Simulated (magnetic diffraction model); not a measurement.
## Which magnetic order? Cr3Cu5Sn2

Space group Cmcm (no. 63), a = 4.0920 Å, b = 12.1090 Å, c = 11.4990 Å.

```csv
site,atom,x,y,z
4c,Sn,1/2,0.0351,1/4
4c,Sn,1/2,0.2917,1/4
4c,Cu,0,0.1581,1/4
8f,Cu,1/2,0.4774,0.3842
8f,Cu,0,0.3394,0.3778
4b,Cr,1/2,0,1/2
8f,Cr,0,0.1713,0.4672
```

This is a made-up structure (elements placed in a structure type, unrelaxed), so the numbers test the method and describe no known phase.

Only Cr is taken to order (form factors of Cr2+); orders and moment sizes are assumed, and not adapted to the symmetry. Radiation: neutrons of λ = 2.36 Å, 5° to 55°; isotropic B of 0.14 Å² (Sn), 0.16 Å² (Cu) and 0.16 Å² (Cr). Simulated constant-wavelength pattern: nuclear and magnetic terms add, the magnetic one as |2.695 fm × Σ f S⊥ exp(2πi Q·r) exp(−B s²)|², summed over all Q at one angle with the factor 1/(sin²θ cos θ). For collinear order S is the moment m, which repeats by lattice and centring translations R with the sign exp(−2πi k·R). Free-ion form factors, Sears's scattering lengths of 1992, no absorption; a label names one of the reflections at its angle. The strongest nuclear line in the range is 100, and lines under 0.2 are left out.

Above the ordering temperature:

```tsv
2θ (°)	index	I
22.48	(0 2 0)	13.9
23.69	(0 0 2)	29.8
25.45	(0 2 1)	20.1
32.88	(0 2 2)	10.5
35.44	(1 1 0)	21.4
37.47	(1 1 1)	56.6
42.74	(0 2 3)	100.0
43.08	(1 1 2)	1.1
45.88	(0 4 0)	5.5
47.54	(0 4 1)	10.3
48.47	(0 0 4)	0.4
48.49	(1 3 0)	0.7
50.08	(1 3 1)	0.9
51.31	(1 1 3)	79.8
54.05	(0 2 4)	22.0
54.65	(1 3 2)	35.6
```

Below it (cell unchanged):

```csv
2θ (°),I
16.27,39.2
22.48,13.9
23.69,29.8
25.45,20.1
26.26,0.8
32.88,10.5
35.44,21.4
35.65,3.0
36.10,0.3
37.47,56.6
37.68,7.2
41.46,1.3
41.86,0.4
42.55,9.7
42.74,100.0
43.08,1.1
45.88,5.5
47.54,10.3
47.66,0.4
48.47,0.4
48.49,0.7
49.90,1.2
49.91,0.5
50.08,0.9
50.24,0.6
51.31,79.8
54.05,22.0
54.65,35.6
```

**Question.** Find the propagation vector, then choose among these models:
A. collinear moments along [010], 1.14 μB on Cr; signs + at (1/2, 0, 1/2), − at (1/2, 0, 0), − at (0, 0.1713, 0.4672), − at (1/2, 0.3287, 0.5328), + at (0, 0.1713, 0.0328), + at (1/2, 0.3287, 0.9672)
B. collinear moments along [100], 1.14 μB on Cr; signs + at (1/2, 0, 1/2), − at (1/2, 0, 0), − at (0, 0.1713, 0.4672), − at (1/2, 0.3287, 0.5328), + at (0, 0.1713, 0.0328), + at (1/2, 0.3287, 0.9672)
C. collinear moments along [010], 1.14 μB on Cr; signs + at (1/2, 0, 1/2), + at (1/2, 0, 0), + at (0, 0.1713, 0.4672), + at (1/2, 0.3287, 0.5328), + at (0, 0.1713, 0.0328), + at (1/2, 0.3287, 0.9672)
D. collinear moments along [100], 1.14 μB on Cr; signs + at (1/2, 0, 1/2), + at (1/2, 0, 0), + at (0, 0.1713, 0.4672), + at (1/2, 0.3287, 0.5328), + at (0, 0.1713, 0.0328), + at (1/2, 0.3287, 0.9672)

The new lines index as (0 1 1) at 16.27°, (0 1 2) at 26.26°, (1 0 1) at 35.65° and (0 3 1) at 36.10°, that is as H ± k with k = (0 1 0). The indices are whole but break the lattice centring, so the moments reverse under a centring translation, those with k·t a half-integer.

Magnetic intensity, observed (below minus above) and for each model:

| 2θ (°) | index | observed | A | B | C | D |
| --- | --- | --- | --- | --- | --- | --- |
| 11.18 | (0 1 0) | <0.2 | <0.2 | <0.2 | <0.2 | 84.7 |
| 16.27 | (0 1 1) | 39.2 | 39.2 | 74.5 | 0.4 | 0.7 |
| 26.26 | (0 1 2) | 0.8 | 0.8 | 0.9 | 18.9 | 23.1 |
| 35.65 | (1 0 1) | 3.0 | 3.0 | 0.3 | 0.5 | <0.2 |
| 37.68 | (0 1 3) | 7.2 | 7.2 | 7.9 | 0.7 | 0.8 |
| 40.74 | (1 2 0) | <0.2 | <0.2 | <0.2 | 5.4 | 2.5 |
| 42.55 | (1 2 1) | 9.7 | 9.7 | 5.0 | <0.2 | <0.2 |
| 47.66 | (1 2 2) | 0.4 | 0.4 | 0.2 | 6.8 | 4.4 |

Model A matches.

The absence at (0 1 0) is telling: the sublattices cancel there.

The structure used: k = (0 1 0), collinear moments along [010], 1.14 μB on Cr; signs + at (1/2, 0, 1/2), − at (1/2, 0, 0), − at (0, 0.1713, 0.4672), − at (1/2, 0.3287, 0.5328), + at (0, 0.1713, 0.0328), + at (1/2, 0.3287, 0.9672).

[Logs are printed without paths, hosts, clocks, repeated set-up lines and the standing remarks that a program may print on its own settings, such as how far it seeks lower states.]
